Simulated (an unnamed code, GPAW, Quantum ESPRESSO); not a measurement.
# Cs2MgHgF6 (Mg on 50 % of the Hg sites, one arrangement): spectral function in the small cell's zone, part 4 of 8

How much of the parent's band structure survives the second element in Cs2MgHgF6 (Mg on 50 % of the Hg sites, one arrangement)? Spin–orbit coupling is left out of the bands unless a step names it.

unnamed code, Quantum ESPRESSO 7.5 and GPAW 26.7.0; DFT, PBE, plane-wave PAW, default files, scalar-relativistic (the session's first sound run).

So far, gap on the k-mesh (eV): step 3 (unfolding onto the small cell, PBE) 2.25; step 4 (with LDA) 2.05.

The structure was built from a prototype and need not be the compound's stable phase.

## 5. Quantum ESPRESSO: self-consistent run

This step: DFT, PBE, plane waves, ultrasoft GBRV pseudopotentials, scalar-relativistic (Quantum ESPRESSO 7.5).

The main run's cell is run in Quantum ESPRESSO, with other potentials, to see which digits hang on the program.

File scf.in:

```
&control
  calculation = 'scf'
  prefix = 'pes'
  outdir = './tmp'
  pseudo_dir = './pp'
  tprnfor = .true.
  tstress = .true.
/
&system
  ibrav = 0
  nat = 20
  ntyp = 4
  ecutwfc = 40.0
  ecutrho = 200.0
  occupations = 'smearing'
  nbnd = 100
  smearing = 'fd'
  degauss = 0.00147
/
&electrons
  conv_thr = 1.2e-07
  mixing_beta = 0.5
  electron_maxstep = 120
/
ATOMIC_SPECIES
Hg 200.5920 hg_pbe_v1.uspp.F.UPF
Mg 24.3050 mg_pbe_v1.4.uspp.F.UPF
Cs 132.9055 cs_pbe_v1.uspp.F.UPF
F 18.9984 f_pbe_v1.4.uspp.F.UPF
CELL_PARAMETERS angstrom
 4.411153500 -4.411153500 -4.411153500
 -4.411153500 4.411153500 -4.411153500
 4.411153500 4.411153500 4.411153500
ATOMIC_POSITIONS crystal
Hg 0.500000000 0.500000000 0.500000000
Mg 0.000000000 0.000000000 0.500000000
Mg 0.000000000 0.500000000 0.000000000
Hg 0.500000000 0.000000000 0.000000000
Cs 0.500000000 0.500000000 0.000000000
Cs 0.000000000 0.000000000 0.000000000
Cs 0.000000000 0.500000000 0.500000000
Cs 0.500000000 0.000000000 0.500000000
F 0.770524523 0.770524523 0.500000000
F 0.229475477 0.229475477 0.500000000
F 0.229475477 0.729475477 0.000000000
F 0.770524523 0.270524523 0.000000000
F 0.500000000 0.250000000 0.250000000
F 0.000000000 0.750000000 0.250000000
F 0.000000000 0.250000000 0.750000000
F 0.500000000 0.750000000 0.750000000
F 0.229475477 0.500000000 0.229475477
F 0.770524523 0.000000000 0.270524523
F 0.770524523 0.500000000 0.770524523
F 0.229475477 0.000000000 0.729475477
K_POINTS automatic
4 4 4 0 0 0
```

Started as:

```
> OMP_NUM_THREADS=1 mpirun -n 4 pw.x -nk 4 -in scf.in > scf.out
```

The program printed:

```text
Program PWSCF v.7.5 starts

     This program is part of the open-source Quantum ESPRESSO suite
     for quantum simulation of materials; please cite
         "P. Giannozzi et al., J. Phys.:Condens. Matter 21 395502 (2009);
         "P. Giannozzi et al., J. Phys.:Condens. Matter 29 465901 (2017);
         "P. Giannozzi et al., J. Chem. Phys. 152 154105 (2020);
          URL
     in publications or presentations arising from this work. More details at

     Parallel version (MPI & OpenMP), running on       4 processor cores
     Number of MPI processes:                 4
     Threads/MPI process:                     1

     MPI processes distributed on     1 nodes
     153345 MiB available memory on the printing compute node when the environment starts

     Current dimensions of program PWSCF are:
     Max number of different atomic species (ntypx) = 10
     Max number of k-points (npk) =  40000
     Max angular momentum in pseudopotentials (lmaxx) =  4
     Found identity + (  0.0000  0.5000  0.5000) symmetry
     This is a supercell, fractional translations are disabled
     Message from routine setup:
     using ibrav=0 with symmetry is DISCOURAGED, use correct ibrav instead

     K-points division:     npool     =       4
     Subspace diagonalization in iterative solution of the eigenvalue problem:
     a serial algorithm will be used

     G-vector sticks info
     --------------------
     sticks:   dense  smooth     PW     G-vecs:    dense   smooth      PW
     Sum        3133    2507    765               110661    79213   13331

     Using Slab Decomposition

     bravais-lattice index     =            0
     lattice parameter (alat)  =      14.4382  a.u.
     unit-cell volume          =    2316.9310 (a.u.)^3
     number of atoms/cell      =           20
     number of atomic types    =            4
     number of electrons       =       164.00
     number of Kohn-Sham states=          100
     kinetic-energy cutoff     =      40.0000  Ry
     charge density cutoff     =     200.0000  Ry
     scf convergence threshold =      1.2E-07
     mixing beta               =       0.5000
     number of iterations used =            8  plain     mixing
     Exchange-correlation=  SLA  PW   PBX  PBC
                           (   1   4   3   4   0   0   0)

     celldm(1)=  14.438154  celldm(2)=   0.000000  celldm(3)=   0.000000
     celldm(4)=   0.000000  celldm(5)=   0.000000  celldm(6)=   0.000000

     crystal axes: (cart. coord. in units of alat)
               a(1) = (   0.577350  -0.577350  -0.577350 )
               a(2) = (  -0.577350   0.577350  -0.577350 )
               a(3) = (   0.577350   0.577350   0.577350 )

     reciprocal axes: (cart. coord. in units 2 pi/alat)
               b(1) = (  0.866025  0.000000 -0.866025 )
               b(2) = (  0.000000  0.866025 -0.866025 )
               b(3) = (  0.866025  0.866025  0.000000 )

     PseudoPot. # 1 for Hg read from file:
     ./pp/hg_pbe_v1.uspp.F.UPF
     Pseudo is Ultrasoft + core correction, Zval = 12.0
     Generated by new atomic code, or converted to UPF format
     Using radial grid of  985 points,  6 beta functions with:
                l(1) =   0
                l(2) =   0
                l(3) =   1
                l(4) =   1
                l(5) =   2
                l(6) =   2
     Q(r) pseudized with  8 coefficients,  rinner =    2.000   2.000   2.000
                                                       2.000   2.000

     PseudoPot. # 2 for Mg read from file:
     ./pp/mg_pbe_v1.4.uspp.F.UPF
     Pseudo is Ultrasoft, Zval = 10.0
     Generated by new atomic code, or converted to UPF format
     Using radial grid of  821 points,  7 beta functions with:
                l(1) =   0
                l(2) =   0
                l(3) =   0
                l(4) =   1
                l(5) =   1
                l(6) =   2
                l(7) =   2
     Q(r) pseudized with  8 coefficients,  rinner =    1.200   1.200   1.200
                                                       1.200   1.200

     PseudoPot. # 3 for Cs read from file:
     ./pp/cs_pbe_v1.uspp.F.UPF
     Pseudo is Ultrasoft + core correction, Zval =  9.0
     Generated by new atomic code, or converted to UPF format
     Using radial grid of  905 points,  6 beta functions with:
                l(1) =   0
                l(2) =   0
                l(3) =   1
                l(4) =   1
                l(5) =   2
                l(6) =   2
     Q(r) pseudized with  6 coefficients,  rinner =    1.500   1.500   1.500
                                                       1.500   1.500

     PseudoPot. # 4 for F  read from file:
     ./pp/f_pbe_v1.4.uspp.F.UPF
     Pseudo is Ultrasoft, Zval =  7.0
     Generated by new atomic code, or converted to UPF format
     Using radial grid of  799 points,  4 beta functions with:
                l(1) =   0
                l(2) =   0
                l(3) =   1
                l(4) =   1
     Q(r) pseudized with  8 coefficients,  rinner =    0.950   0.950   0.950

     atomic species   valence    mass     pseudopotential
     Hg               12.00   200.59200     Hg( 1.00)
     Mg               10.00    24.30500     Mg( 1.00)
     Cs                9.00   132.90550     Cs( 1.00)
     F                 7.00    18.99840     F ( 1.00)

      8 Sym. Ops., with inversion, found

   Cartesian axes

     site n.     atom                  positions (alat units)
         1        Hg     tau(   1) = (   0.2886751   0.2886751  -0.2886751  )
         2        Mg     tau(   2) = (   0.2886751   0.2886751   0.2886751  )
         3        Mg     tau(   3) = (  -0.2886751   0.2886751  -0.2886751  )
         4        Hg     tau(   4) = (   0.2886751  -0.2886751  -0.2886751  )
         5        Cs     tau(   5) = (   0.0000000   0.0000000  -0.5773503  )
         6        Cs     tau(   6) = (   0.0000000   0.0000000   0.0000000  )
         7        Cs     tau(   7) = (   0.0000000   0.5773503   0.0000000  )
         8        Cs     tau(   8) = (   0.5773503   0.0000000   0.0000000  )
         9        F      tau(   9) = (   0.2886751   0.2886751  -0.6010499  )
        10        F      tau(  10) = (   0.2886751   0.2886751   0.0236997  )
        11        F      tau(  11) = (  -0.2886751   0.2886751  -0.5536506  )
        12        F      tau(  12) = (   0.2886751  -0.2886751  -0.6010499  )
        13        F      tau(  13) = (   0.2886751   0.0000000  -0.2886751  )
        14        F      tau(  14) = (  -0.2886751   0.5773503  -0.2886751  )
        15        F      tau(  15) = (   0.2886751   0.5773503   0.2886751  )
[...]

     total energy              =   -1303.75147024 Ry
     estimated scf accuracy    <       0.00000253 Ry

     iteration #  9     ecut=    40.00 Ry     beta= 0.50
     Davidson diagonalization with overlap
     ethr =  1.54E-09,  avg # of iterations =  5.2

     total energy              =   -1303.75147206 Ry
     estimated scf accuracy    <       0.00000077 Ry

     iteration # 10     ecut=    40.00 Ry     beta= 0.50
     Davidson diagonalization with overlap
     ethr =  4.67E-10,  avg # of iterations =  2.0

     End of self-consistent calculation

          k = 0.0000 0.0000 0.0000 (  9909 PWs)   bands (ev):

   -67.9989 -67.9989 -34.7754 -34.7740 -34.7685 -34.7685 -34.7685 -34.7685
   -17.3506 -17.2269 -16.3966 -16.2588 -16.1331 -16.1331 -16.1329 -16.1329
   -16.0973 -16.0417 -15.4571 -15.4528 -13.8439 -13.8439 -13.8435 -13.7771
    -2.4401  -1.2772  -1.2772  -1.1987  -1.1485  -1.1485  -1.1139  -0.9885
    -0.9021  -0.9021  -0.8839  -0.6598  -0.6598  -0.6082  -0.5706  -0.5504
    -0.4698  -0.4055  -0.1601  -0.1065  -0.1065  -0.1035   0.0284   0.3598
     1.3185   1.5051   1.5051   1.5237   1.5237   1.7580   1.9757   1.9757
     2.0791   2.1211   2.1241   2.2054   2.2054   2.2728   2.2728   2.5750
     2.5750   2.6923   2.8953   2.9049   2.9049   2.9452   2.9612   2.9612
     3.0420   3.1455   3.2320   3.2329   3.4201   3.4201   3.4897   3.5211
     3.5211   4.1082   6.2574   8.5804  11.7121  11.7399  11.7493  12.6010
    13.2947  13.2947  13.3116  13.4574  13.4822  13.4822  13.7142  13.7142
    13.9733  14.4869  14.5127  14.5520

          k = 0.2165 0.2165 0.0000 (  9880 PWs)   bands (ev):

   -67.9989 -67.9989 -34.7752 -34.7742 -34.7685 -34.7685 -34.7685 -34.7685
   -17.3323 -17.2449 -16.3733 -16.2712 -16.1519 -16.1410 -16.1361 -16.1360
   -16.0764 -16.0441 -15.4578 -15.4541 -13.8381 -13.8369 -13.8366 -13.7909
    -2.2277  -1.3426  -1.3186  -1.3100  -1.2118  -1.1070  -1.0560  -1.0224
[...]
14.0317  14.3514  14.5275  14.5716

          k =-0.4330-0.4330-0.0000 (  9896 PWs)   bands (ev):

[...]
14.2037  14.2037  14.3366  14.3366

          k = 0.2165 0.4330-0.2165 (  9905 PWs)   bands (ev):

[...]
14.0871  14.2406  14.3051  14.3391

          k = 0.4330 0.4330-0.4330 (  9880 PWs)   bands (ev):

[...]
13.8879  13.8879  13.9014  13.9014

          k = 0.0000 0.0000-0.4330 (  9941 PWs)   bands (ev):

[...]
13.7583  14.2598  14.4405  14.5786

          k =-0.2165-0.8660 0.2165 (  9854 PWs)   bands (ev):

[...]
13.9685  14.1192  14.1643  14.7087

          k =-0.8660-0.8660 0.8660 (  9928 PWs)   bands (ev):

[...]
14.1587  14.3029  14.3030  14.9144

          k =-0.2165-0.0000 0.2165 (  9880 PWs)   bands (ev):

[...]
13.9963  14.0389  14.4011  14.4119

          k =-0.2165 0.0000-0.2165 (  9880 PWs)   bands (ev):

[...]
13.9962  14.0389  14.4011  14.4118

          k = 0.4330 0.0000-0.4330 (  9896 PWs)   bands (ev):

[...]
13.8244  13.9158  14.3283  14.3331

          k = 0.4330 0.0000 0.4330 (  9896 PWs)   bands (ev):

[...]
13.8244  13.9158  14.3284  14.3330

          k =-0.2165-0.4330-0.2165 (  9905 PWs)   bands (ev):

[...]
14.0871  14.2406  14.3051  14.3391

          k =-0.2165-0.2165 0.4330 (  9905 PWs)   bands (ev):

[...]
13.9550  14.2273  14.2987  14.4077

          k =-0.2165 0.2165-0.4330 (  9905 PWs)   bands (ev):

[...]
13.9550  14.2275  14.2987  14.4085

          k = 0.0000-0.4330 0.0000 (  9941 PWs)   bands (ev):

[...]
14.3056  14.4596  14.4597  14.4792

          k = 0.2165 0.8660 0.2165 (  9854 PWs)   bands (ev):

[...]
13.9685  14.1192  14.1643  14.7081

          k = 0.2165 0.2165-0.8660 (  9854 PWs)   bands (ev):

[...]
-0.8815  -0.8503  -0.8063  -0.7669  -0.7420  -0.6990  -0.6581  -0.5989
    -0.3442  -0.0935  -0.0834   0.0326   0.0350   0.2062   0.2120   0.2146
     1.2143   1.2294   1.2799   1.3726   1.7125   1.8460   1.8802   2.2082
     2.2696   2.2896   2.2946   2.3594   2.4336   2.4660   2.5709   2.5758
     2.6982   2.7147   2.7366   2.7627   2.7844   2.8612   2.8683   2.9325
     2.9640   3.0752   3.1141   3.1821   3.2535   3.3194   3.3992   3.4987
     3.5089   3.7431   7.1924   8.1116  11.4608  11.6624  11.7872  11.8203
    12.0560  12.5382  12.6206  12.6591  12.9393  13.1350  13.3720  14.0836
    14.1062  14.2867  14.4057  14.6283

     the Fermi energy is     4.7002 ev

!    total energy              =   -1303.75147218 Ry
     estimated scf accuracy    <       0.00000002 Ry
     smearing contrib. (-TS)   =      -0.00000000 Ry
     internal energy E=F+TS    =   -1303.75147218 Ry

     The total energy is F=E-TS. E is the sum of the following terms:
     one-electron contribution =    -590.52537428 Ry
     hartree contribution      =     391.08406505 Ry
     xc contribution           =    -346.33264432 Ry
     ewald contribution        =    -757.97751863 Ry

     convergence has been achieved in  10 iterations

     Forces acting on atoms (cartesian axes, Ry/au):

     atom    1 type  1   force =     0.00000000    0.00000000    0.00000000
     atom    2 type  2   force =    -0.00000000   -0.00000000   -0.00000000
     atom    3 type  2   force =     0.00000000   -0.00000000    0.00000000
     atom    4 type  1   force =    -0.00000000   -0.00000000    0.00000000
     atom    5 type  3   force =     0.00000000    0.00000000    0.00000000
     atom    6 type  3   force =     0.00000000    0.00000000    0.00000000
     atom    7 type  3   force =     0.00000000    0.00000000    0.00000000
     atom    8 type  3   force =     0.00000000    0.00000000   -0.00000000
     atom    9 type  4   force =    -0.00000002    0.00000001   -0.00090903
     atom   10 type  4   force =     0.00000002   -0.00000001    0.00090903
     atom   11 type  4   force =     0.00000002    0.00000001    0.00090903
     atom   12 type  4   force =    -0.00000002   -0.00000001   -0.00090903
     atom   13 type  4   force =     0.00000016    0.00000000   -0.00000016
     atom   14 type  4   force =    -0.00000007   -0.00000000   -0.00000007
     atom   15 type  4   force =     0.00000007    0.00000000    0.00000007
     atom   16 type  4   force =    -0.00000016   -0.00000000    0.00000016
     atom   17 type  4   force =    -0.00090903   -0.00000001   -0.00000002
     atom   18 type  4   force =     0.00090903   -0.00000001    0.00000002
     atom   19 type  4   force =     0.00090903    0.00000001    0.00000002
     atom   20 type  4   force =    -0.00090903    0.00000001   -0.00000002

     Total force =     0.002571     Total SCF correction =     0.000483
     SCF correction compared to forces is large: reduce conv_thr to get better values

     Computing stress (Cartesian axis) and pressure

          total   stress  (Ry/bohr**3)                   (kbar)     P=       15.09
   0.00008778  -0.00000000   0.00000000           12.91       -0.00        0.00
  -0.00000000   0.00013215  -0.00000000           -0.00       19.44       -0.00
   0.00000000  -0.00000000   0.00008778            0.00       -0.00       12.91

     XML data file, charge density, pseudopotentials, collected wavefunctions

     Called by init_run:

     Called by electrons:

     Called by c_bands:

     Called by *egterg:

     Called by h_psi:

     General routines

     Parallel routines

=------------------------------------------------------------------------------=
   JOB DONE.
=------------------------------------------------------------------------------=
```

Numbers from this step:

```yaml
free_energy: -17738.4424 eV
fermi_energy: 4.700 eV
pressure: 1.509 GPa
gap_on_the_k_mesh: 2.149 eV
```

At this level the gap is 2.15 eV on the k-mesh of the self-consistent run, which can miss the band edges.

(Continued in part 5 of 8.)

[Logs are printed without paths, hosts, clocks, repeated set-up lines and the standing remarks that a program may print on its own settings, such as how far it seeks lower states.]

[Hosts, paths, dates, database ids (printed as entryN), source tags and the programs' standing remarks are cut or masked in the printed files.]

[Maps of the electrostatic potential energy from the unnamed code leave out the sawtooth potential of an applied field or a dipole correction, so their vacuum need not be flat; work functions include it.]
